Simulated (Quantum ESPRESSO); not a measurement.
# Germanium (Fd-3m): modes at Γ and the response to a field, part 3 of 4

Which modes does Germanium (Fd-3m) have at the zone centre?

Quantum ESPRESSO 7.5; DFT LDA, scalar-relativistic, plane waves, PseudoDojo norm-conserving pseudopotentials.

So far. Step 5 (Zone-centre response): The acoustic modes at Γ come out as far as 2.0 cm⁻¹ from zero, where they should vanish, a small numerical error; the Born charges miss their sum rule by 0.031 e, which is fair. Step 6 (Zone-centre analysis): The rule moves no optical mode by more than 0.1 cm⁻¹.

## (8) Linear response at Γ, volume × 0.94

It starts from a fresh copy of the ground state of step 7.

Contents of ph.in:

```
phonons
 &inputph
    prefix='x',
    outdir='./tmp',
    fildyn='s.dyn',
    tr2_ph=1.0d-18,
    epsil=.true.,
 /
0.000000000000 0.000000000000 0.000000000000
```

Started as:

```sh
$ OMP_NUM_THREADS=1 mpirun -n 4 ph.x -nk 4 -in ph.in > ph.out
```

Output:

```text
[banners, grids, parts of the stress and lines that vanish by symmetry left out]
[banner, memory and clock lines left out]
Program PHONON v.7.5

     ./tmp/x.save/

     IMPORTANT: XC functional enforced from input :
     Exchange-correlation= PW
                           (   1   4   0   0   0   0   0)
     Any further DFT definition will be discarded
     Please, verify this is what you really want

     G-vector sticks info

     Reading collected, re-writing distributed wavefunctions in ./tmp/

     Number and degeneracy of irreps per q-point
       N         xq(1)         xq(2)         xq(3)   N irreps
       1   0.000000000   0.000000000   0.000000000       2
        3   3

     Calculation of q =    0.0000000   0.0000000   0.0000000

     phonons

     bravais-lattice index     =            2
     lattice parameter (alat)  =      10.4036  a.u.
     unit-cell volume          =     281.5072 (a.u.)^3
     number of atoms/cell      =            2
     number of atomic types    =            1
     kinetic-energy cut-off    =      86.0000  Ry
     charge density cut-off    =     344.0000  Ry
     convergence threshold     =      1.0E-18
     beta                      =       0.7000
     number of iterations used =            4
     Exchange-correlation= PW
                           (   1   4   0   0   0   0   0)

     celldm(1)=   10.40359  celldm(2)=    0.00000  celldm(3)=    0.00000
     celldm(4)=    0.00000  celldm(5)=    0.00000  celldm(6)=    0.00000

     crystal axes: (cart. coord. in units of alat)
               a(1) = ( -0.5000  0.0000  0.5000 )
               a(2) = (  0.0000  0.5000  0.5000 )
               a(3) = ( -0.5000  0.5000  0.0000 )

     reciprocal axes: (cart. coord. in units 2 pi/alat)
               b(1) = ( -1.0000 -1.0000  1.0000 )
               b(2) = (  1.0000  1.0000  1.0000 )
               b(3) = ( -1.0000  1.0000 -1.0000 )

     Atoms inside the unit cell:

     Cartesian axes

     site n.  atom      mass           positions (alat units)
        1  Ge     72.6300   tau(    1) = (   -0.50000    0.50000    0.50000  )
        2  Ge     72.6300   tau(    2) = (   -0.25000    0.25000    0.25000  )

     Computing dynamical matrix for
                    q = (   0.0000000   0.0000000   0.0000000 )

     49 Sym.Ops. (with q -> -q+G )

     G cutoff =  943.1159  (  30395 G-vectors)     FFT grid: ( 48, 48, 48)
     number of k points=    60
                       cart. coord. in units 2pi/alat
        k(    1) = (  -0.0625000   0.0625000   0.0625000), wk =   0.0078125
        k(    2) = (  -0.1875000   0.1875000  -0.0625000), wk =   0.0234375
        k(    3) = (  -0.3125000   0.3125000  -0.1875000), wk =   0.0234375
        [... further k-points left out ...]

     PseudoPot. # 1 for Ge read from file:
     ./pseudo/Ge.upf
     Pseudo is Norm-conserving + core correction, Zval = 14.0
     Using radial grid of 1524 points,  6 beta functions with:
                l(1) =   0
                l(2) =   0
                l(3) =   1
                l(4) =   1
                l(5) =   2
                l(6) =   2

     Mode symmetry, O_h (m-3m)  point group:

     Electric field:
     Dielectric constant
     Born effective charges as d Force / d E

     Atomic displacements:
     There are    2 irreducible representations

     Representation     1      3 modes -  To be done

     Representation     2      3 modes -  To be done

     Alpha used in Ewald sum =   2.8000

     Electric Fields Calculation

      iter #   1   av.it.:   7.5
      thresh= 1.000E-02 alpha_mix =  0.700 |ddv_scf|^2 =  5.592E-08

      iter #   2   av.it.:  15.1
      thresh= 2.365E-05 alpha_mix =  0.700 |ddv_scf|^2 =  1.852E-09

      iter #   3   av.it.:  16.2
      thresh= 4.304E-06 alpha_mix =  0.700 |ddv_scf|^2 =  1.894E-10

      iter #   4   av.it.:  15.9
      thresh= 1.376E-06 alpha_mix =  0.700 |ddv_scf|^2 =  4.113E-12

      iter #   5   av.it.:  15.6
      thresh= 2.028E-07 alpha_mix =  0.700 |ddv_scf|^2 =  1.150E-14

      iter #   6   av.it.:  15.7
      thresh= 1.072E-08 alpha_mix =  0.700 |ddv_scf|^2 =  2.299E-17

      iter #   7   av.it.:  16.1
      thresh= 4.795E-10 alpha_mix =  0.700 |ddv_scf|^2 =  1.036E-18

      iter #   8   av.it.:  16.0
      thresh= 1.018E-10 alpha_mix =  0.700 |ddv_scf|^2 =  5.596E-21

     End of electric fields calculation

          Dielectric constant in cartesian axis

          (      18.275878435       0.000000000       0.000000000 )
          (       0.000000000      18.275878435       0.000000000 )
          (       0.000000000       0.000000000      18.275878435 )

          Effective charges (d Force / dE) in cartesian axis without acoustic sum rule applied (asr)

           atom    1  Ge    Mean Z*:       -0.00942
      Ex  (       -0.00942       -0.00000        0.00000 )
      Ey  (       -0.00000       -0.00942        0.00000 )
      Ez  (        0.00000        0.00000       -0.00942 )
           atom    2  Ge    Mean Z*:       -0.00942
      Ex  (       -0.00942       -0.00000        0.00000 )
      Ey  (       -0.00000       -0.00942       -0.00000 )
      Ez  (       -0.00000       -0.00000       -0.00942 )

          Effective charges Sum: Mean:       -0.01884
             -0.01884       -0.00000        0.00000
             -0.00000       -0.01884       -0.00000
              0.00000        0.00000       -0.01884

          Effective charges (d Force / dE) in cartesian axis with asr applied:
           atom    1  Ge    Mean Z*:        0.00000
      E*x (        0.00000        0.00000        0.00000 )
      E*y (        0.00000        0.00000        0.00000 )
      E*z (        0.00000        0.00000        0.00000 )
           atom    2  Ge    Mean Z*:        0.00000
      E*x (        0.00000       -0.00000       -0.00000 )
      E*y (       -0.00000        0.00000       -0.00000 )
      E*z (       -0.00000       -0.00000        0.00000 )

     Representation #   1 modes #   1   2   3

     Self-consistent Calculation

      iter #   1   av.it.:  10.6
      thresh= 1.000E-02 alpha_mix =  0.700 |ddv_scf|^2 =  3.438E-06

      iter #   2   av.it.:  16.4
      thresh= 1.854E-04 alpha_mix =  0.700 |ddv_scf|^2 =  8.395E-07

      iter #   3   av.it.:  15.9
      thresh= 9.163E-05 alpha_mix =  0.700 |ddv_scf|^2 =  4.679E-10

      iter #   4   av.it.:  15.9
      thresh= 2.163E-06 alpha_mix =  0.700 |ddv_scf|^2 =  1.663E-11

      iter #   5   av.it.:  15.3
      thresh= 4.078E-07 alpha_mix =  0.700 |ddv_scf|^2 =  3.123E-14

      iter #   6   av.it.:  15.1
      thresh= 1.767E-08 alpha_mix =  0.700 |ddv_scf|^2 =  6.491E-16

      iter #   7   av.it.:  15.3
      thresh= 2.548E-09 alpha_mix =  0.700 |ddv_scf|^2 =  8.802E-18

      iter #   8   av.it.:  15.7
      thresh= 2.967E-10 alpha_mix =  0.700 |ddv_scf|^2 =  6.455E-20

     End of self-consistent calculation

     Convergence has been achieved

     Representation #   2 modes #   4   5   6

     Self-consistent Calculation

      iter #   1   av.it.:  10.6
      thresh= 1.000E-02 alpha_mix =  0.700 |ddv_scf|^2 =  2.564E-06

      iter #   2   av.it.:  16.5
      thresh= 1.601E-04 alpha_mix =  0.700 |ddv_scf|^2 =  6.600E-07

      iter #   3   av.it.:  16.0
      thresh= 8.124E-05 alpha_mix =  0.700 |ddv_scf|^2 =  4.526E-10

      iter #   4   av.it.:  15.3
      thresh= 2.127E-06 alpha_mix =  0.700 |ddv_scf|^2 =  1.801E-12

      iter #   5   av.it.:  15.3
      thresh= 1.342E-07 alpha_mix =  0.700 |ddv_scf|^2 =  4.403E-14

      iter #   6   av.it.:  15.7
      thresh= 2.098E-08 alpha_mix =  0.700 |ddv_scf|^2 =  3.125E-16

      iter #   7   av.it.:  15.9
      thresh= 1.768E-09 alpha_mix =  0.700 |ddv_scf|^2 =  9.689E-19

     End of self-consistent calculation

     Convergence has been achieved

     Number of q in the star =    1
     List of q in the star:
          1   0.000000000   0.000000000   0.000000000

          Dielectric constant in cartesian axis

          (      18.275878435       0.000000000       0.000000000 )
          (       0.000000000      18.275878435       0.000000000 )
          (       0.000000000       0.000000000      18.275878435 )

          Effective charges (d Force / dE) in cartesian axis without acoustic sum rule applied (asr)

           atom    1  Ge    Mean Z*:       -0.00942
      Ex  (       -0.00942       -0.00000        0.00000 )
      Ey  (       -0.00000       -0.00942        0.00000 )
      Ez  (        0.00000        0.00000       -0.00942 )
           atom    2  Ge    Mean Z*:       -0.00942
      Ex  (       -0.00942       -0.00000        0.00000 )
      Ey  (       -0.00000       -0.00942       -0.00000 )
      Ez  (       -0.00000       -0.00000       -0.00942 )

          Effective charges Sum: Mean:       -0.01884
             -0.01884       -0.00000        0.00000
             -0.00000       -0.01884       -0.00000
              0.00000        0.00000       -0.01884

          Effective charges (d Force / dE) in cartesian axis with asr applied:
           atom    1  Ge    Mean Z*:        0.00000
      E*x (        0.00000        0.00000        0.00000 )
      E*y (        0.00000        0.00000        0.00000 )
      E*z (        0.00000        0.00000        0.00000 )
           atom    2  Ge    Mean Z*:        0.00000
      E*x (        0.00000       -0.00000       -0.00000 )
      E*y (       -0.00000        0.00000       -0.00000 )
      E*z (       -0.00000       -0.00000        0.00000 )

     Diagonalizing the dynamical matrix

     q = (    0.000000000   0.000000000   0.000000000 )

 **************************************************************************
     freq (    1) =       0.093986 [THz] =       3.135031 [cm-1]
     freq (    2) =       0.093986 [THz] =       3.135031 [cm-1]
     freq (    3) =       0.093986 [THz] =       3.135031 [cm-1]
     freq (    4) =       9.432424 [THz] =     314.631788 [cm-1]
     freq (    5) =       9.432424 [THz] =     314.631788 [cm-1]
     freq (    6) =       9.432424 [THz] =     314.631788 [cm-1]
 **************************************************************************

     Mode symmetry, O_h (m-3m)  point group:

     freq (   1-   3) =          3.1  [cm-1]   --> T_1u G_15  G_4- I
     freq (   4-   6) =        314.6  [cm-1]   --> T_2g G_25' G_5+ R
```

Wall time 7.5 min (4 MPI ranks of Arm Neoverse V2, shared host); 30 min of CPU time.

Read from the output:

```
miss of the charge sum rule                                       : 0.01884 e
largest acoustic frequency at the zone centre before the sum rule : 3.14 cm⁻¹
highest optical zone-centre mode (no LO-TO term)                  : 314.6 cm⁻¹
lowest optical zone-centre mode                                   : 314.6 cm⁻¹
mean high-frequency dielectric constant                           : 18.28
```

Born charge (rows field, columns displacement), before the sum rule (e), principal values of the symmetric part by kind of site:

| atom | atoms with these values | low | middle | high | mean |
| --- | --- | --- | --- | --- | --- |
| Ge1 | 2 | -0.0094 | -0.0094 | -0.0094 | -0.0094 |

In full for Ge1:

```
-0.0094  0.0000  0.0000
 0.0000 -0.0094  0.0000
 0.0000  0.0000 -0.0094
```

High-frequency dielectric tensor:

```
18.28  0.00  0.00
 0.00 18.28  0.00
 0.00  0.00 18.28
```

The highest optical mode lies at 314.6 cm⁻¹.

## (9) Self-consistent run for the response, volume × 0.97

Contents of scf.in:

```
 &control
    calculation='scf',
    prefix='x',
    outdir='./tmp',
    pseudo_dir='./pseudo',
    tprnfor=.true.,
    tstress=.true.,
 /
 &system
    ibrav=2,
    celldm(1)=10.51310813,
    nat=2,
    ntyp=1,
    ecutwfc=86.0,
    occupations='fixed',
    nbnd=16,
 /
 &electrons
    conv_thr=1.0d-12,
    mixing_beta=0.7,
    electron_maxstep=100,
 /
ATOMIC_SPECIES
 Ge     72.6300  Ge.upf
ATOMIC_POSITIONS crystal
 Ge     0.500000000   0.500000000   0.500000000
 Ge     0.250000000   0.250000000   0.250000000
K_POINTS automatic
 8 8 8 1 1 1
```

Started as:

```sh
$ OMP_NUM_THREADS=1 mpirun -n 4 pw.x -nk 4 -in scf.in > scf.out
```

Output:

```text
[banners, grids, parts of the stress and lines that vanish by symmetry left out]
[banner, memory and clock lines left out]
Program PWSCF v.7.5

[...]
kinetic-energy cutoff     =      86.0000  Ry
     charge density cutoff     =     344.0000  Ry
     scf convergence threshold =      1.0E-12
[...]
Exchange-correlation= SLA  PW   NOGX NOGC
                           (   1   4   0   0   0   0   0)
[...]
48 Sym. Ops., with inversion, found (24 have fractional translation)
[...]
number of k points=    60
[...]
End of self-consistent calculation
[...]
highest occupied, lowest unoccupied level (ev):     9.8626   10.2104
!    total energy              =    -356.94008546 Ry
[...]
convergence has been achieved in   9 iterations
[...]
atom    1 type  1   force =     0.00000000    0.00000000    0.00000000
     atom    2 type  1   force =     0.00000000    0.00000000    0.00000000
     Total force =     0.000000     Total SCF correction =     0.000000
[...]
total   stress  (Ry/bohr**3)                   (kbar)     P=       23.63
[...]
XML data file, charge density, pseudopotentials, collected wavefunctions
```

Wall time 16 s (4 MPI ranks).

Read from the output:

* volume per atom: 21.52 Å³
* pressure: 2.363 GPa
* gap on the k-mesh: 0.3478 eV

## (10) Linear response at Γ, volume × 0.97

It starts from a fresh copy of the ground state of step 9.

ph.in is that of step 8.

Started as:

```sh
$ OMP_NUM_THREADS=1 mpirun -n 4 ph.x -nk 4 -in ph.in > ph.out
```

Output:

```text
[banners, grids, parts of the stress and lines that vanish by symmetry left out]
[banner, memory and clock lines left out]
Program PHONON v.7.5

[...]
Exchange-correlation= PW
                           (   1   4   0   0   0   0   0)
[...]
kinetic-energy cut-off    =      86.0000  Ry
     charge density cut-off    =     344.0000  Ry
     convergence threshold     =      1.0E-18
[...]
Exchange-correlation= PW
                           (   1   4   0   0   0   0   0)
[...]
q = (   0.0000000   0.0000000   0.0000000 )
     49 Sym.Ops. (with q -> -q+G )
     G cutoff =  963.0769  (  31139 G-vectors)     FFT grid: ( 48, 48, 48)
     number of k points=    60
[...]
Mode symmetry, O_h (m-3m)  point group:
[...]
Dielectric constant
[...]
End of electric fields calculation
          Dielectric constant in cartesian axis
          (      19.897977790       0.000000000       0.000000000 )
[...]
Ey  (        0.00000       -0.01213       -0.00000 )
      Ez  (        0.00000       -0.00000       -0.01213 )
           atom    2  Ge    Mean Z*:       -0.01213
      Ex  (       -0.01213        0.00000        0.00000 )
      Ey  (        0.00000       -0.01213       -0.00000 )
      Ez  (       -0.00000       -0.00000       -0.01213 )
          Effective charges Sum: Mean:       -0.02427
[...]
Effective charges (d Force / dE) in cartesian axis with asr applied:
           atom    1  Ge    Mean Z*:        0.00000
[...]
atom    2  Ge    Mean Z*:       -0.00000
[...]
q = (    0.000000000   0.000000000   0.000000000 )
[...]
freq (    1) =       0.059443 [THz] =       1.982814 [cm-1]
     freq (    2) =       0.059443 [THz] =       1.982814 [cm-1]
     freq (    3) =       0.059443 [THz] =       1.982814 [cm-1]
     freq (    4) =       9.123769 [THz] =     304.336167 [cm-1]
     freq (    5) =       9.123769 [THz] =     304.336167 [cm-1]
     freq (    6) =       9.123769 [THz] =     304.336167 [cm-1]
[...]
Mode symmetry, O_h (m-3m)  point group:
     freq (   1-   3) =          2.0  [cm-1]   --> T_1u G_15  G_4- I
     freq (   4-   6) =        304.3  [cm-1]   --> T_2g G_25' G_5+ R
```

The job ended after 7.8 min (4 MPI ranks; 31 min of CPU time).

Numbers from this step:

* miss of the charge sum rule: 0.02426 e
* largest acoustic frequency at the zone centre before the sum rule: 1.98 cm⁻¹
* highest optical zone-centre mode (no LO-TO term): 304.3 cm⁻¹
* lowest optical zone-centre mode: 304.3 cm⁻¹
* mean high-frequency dielectric constant: 19.90

Born charge (rows field, columns displacement), before the sum rule (e), principal values of the symmetric part by kind of site:

| atom | atoms with these values | low | middle | high | mean |
| --- | --- | --- | --- | --- | --- |
| Ge1 | 2 | -0.0121 | -0.0121 | -0.0121 | -0.0121 |

In full for Ge1:

```
-0.0121  0.0000  0.0000
 0.0000 -0.0121  0.0000
 0.0000  0.0000 -0.0121
```

The highest optical mode lies at 304.3 cm⁻¹, -10.3 from the run before.

## (11) Self-consistent run for the response, volume × 1.03

Changes to scf.in since step 9:

```diff
@@ -10,3 +10,3 @@
     ibrav=2,
-    celldm(1)=10.51310813,
+    celldm(1)=10.72555139,
     nat=2,
```

Started as:

```sh
$ OMP_NUM_THREADS=1 mpirun -n 4 pw.x -nk 4 -in scf.in > scf.out
```

Output:

```text
[banners, grids, parts of the stress and lines that vanish by symmetry left out]
[banner, memory and clock lines left out]
Program PWSCF v.7.5

[...]
kinetic-energy cutoff     =      86.0000  Ry
     charge density cutoff     =     344.0000  Ry
     scf convergence threshold =      1.0E-12
[...]
Exchange-correlation= SLA  PW   NOGX NOGC
                           (   1   4   0   0   0   0   0)
[...]
48 Sym. Ops., with inversion, found (24 have fractional translation)
[...]
number of k points=    60
[...]
End of self-consistent calculation
[...]
highest occupied, lowest unoccupied level (ev):     9.0008    9.1505
!    total energy              =    -356.94016296 Ry
[...]
convergence has been achieved in   8 iterations
[...]
atom    1 type  1   force =    -0.00000000   -0.00000000    0.00000000
     atom    2 type  1   force =    -0.00000000   -0.00000000   -0.00000000
     Total force =     0.000000     Total SCF correction =     0.000000
[...]
total   stress  (Ry/bohr**3)                   (kbar)     P=      -20.01
[...]
XML data file, charge density, pseudopotentials, collected wavefunctions
```

Wall time 15 s (4 MPI ranks).

Read from the output:

```
volume per atom   : 22.85 Å³
pressure          : -2.001 GPa
gap on the k-mesh : 0.1497 eV
```

## (12) Zone-centre response, volume × 1.03

It starts from a fresh copy of the ground state of step 11.

ph.in is that of step 10.

Started as:

```sh
$ OMP_NUM_THREADS=1 mpirun -n 4 ph.x -nk 4 -in ph.in > ph.out
```

Output:

```text
[banners, grids, parts of the stress and lines that vanish by symmetry left out]
[banner, memory and clock lines left out]
Program PHONON v.7.5

[...]
Exchange-correlation= PW
                           (   1   4   0   0   0   0   0)
[...]
kinetic-energy cut-off    =      86.0000  Ry
     charge density cut-off    =     344.0000  Ry
     convergence threshold     =      1.0E-18
[...]
Exchange-correlation= PW
                           (   1   4   0   0   0   0   0)
[...]
q = (   0.0000000   0.0000000   0.0000000 )
     49 Sym.Ops. (with q -> -q+G )
     G cutoff = 1002.3929  (  33223 G-vectors)     FFT grid: ( 48, 48, 48)
     number of k points=    60
[...]
Mode symmetry, O_h (m-3m)  point group:
[...]
Dielectric constant
[...]
End of electric fields calculation
          Dielectric constant in cartesian axis
          (      24.762401821      -0.000000000      -0.000000000 )
[...]
Ey  (       -0.00000       -0.01962        0.00000 )
      Ez  (       -0.00000       -0.00000       -0.01962 )
           atom    2  Ge    Mean Z*:       -0.01962
      Ex  (       -0.01962        0.00000        0.00000 )
      Ey  (        0.00000       -0.01962        0.00000 )
      Ez  (        0.00000        0.00000       -0.01962 )
          Effective charges Sum: Mean:       -0.03924
[...]
Effective charges (d Force / dE) in cartesian axis with asr applied:
           atom    1  Ge    Mean Z*:       -0.00000
[...]
atom    2  Ge    Mean Z*:        0.00000
[...]
q = (    0.000000000   0.000000000   0.000000000 )
[...]
freq (    1) =      -0.070260 [THz] =      -2.343613 [cm-1]
     freq (    2) =      -0.070260 [THz] =      -2.343613 [cm-1]
     freq (    3) =      -0.070260 [THz] =      -2.343613 [cm-1]
     freq (    4) =       8.548798 [THz] =     285.157223 [cm-1]
     freq (    5) =       8.548798 [THz] =     285.157223 [cm-1]
     freq (    6) =       8.548798 [THz] =     285.157223 [cm-1]
[...]
Mode symmetry, O_h (m-3m)  point group:
     freq (   1-   3) =         -2.3  [cm-1]   --> T_1u G_15  G_4- I
     freq (   4-   6) =        285.2  [cm-1]   --> T_2g G_25' G_5+ R
```

It took 8 min on 4 MPI ranks; 32 min of CPU time.

This step gave:

- miss of the charge sum rule: 0.03924 e
- largest acoustic frequency at the zone centre before the sum rule: -2.34 cm⁻¹
- highest optical zone-centre mode (no LO-TO term): 285.2 cm⁻¹
- lowest optical zone-centre mode: 285.2 cm⁻¹
- mean high-frequency dielectric constant: 24.76

Born charge (rows field, columns displacement), before the sum rule (e), principal values of the symmetric part by kind of site:

| atom | atoms with these values | low | middle | high | mean |
| --- | --- | --- | --- | --- | --- |
| Ge1 | 2 | -0.0196 | -0.0196 | -0.0196 | -0.0196 |

In full for Ge1:

```
-0.0196  0.0000  0.0000
 0.0000 -0.0196  0.0000
 0.0000  0.0000 -0.0196
```

The highest optical mode lies at 285.2 cm⁻¹, -19.2 from the run before.

(Continued in part 4 of 4.)

[Host names and launcher messages were left out of these logs when they were recorded.]

[Logs are printed without paths, hosts, clocks, repeated set-up lines and the standing remarks that a program may print on its own settings, such as how far it seeks lower states.]

[Hosts, paths, dates, database ids (printed as entryN), source tags and the programs' standing remarks are cut or masked in the printed files.]
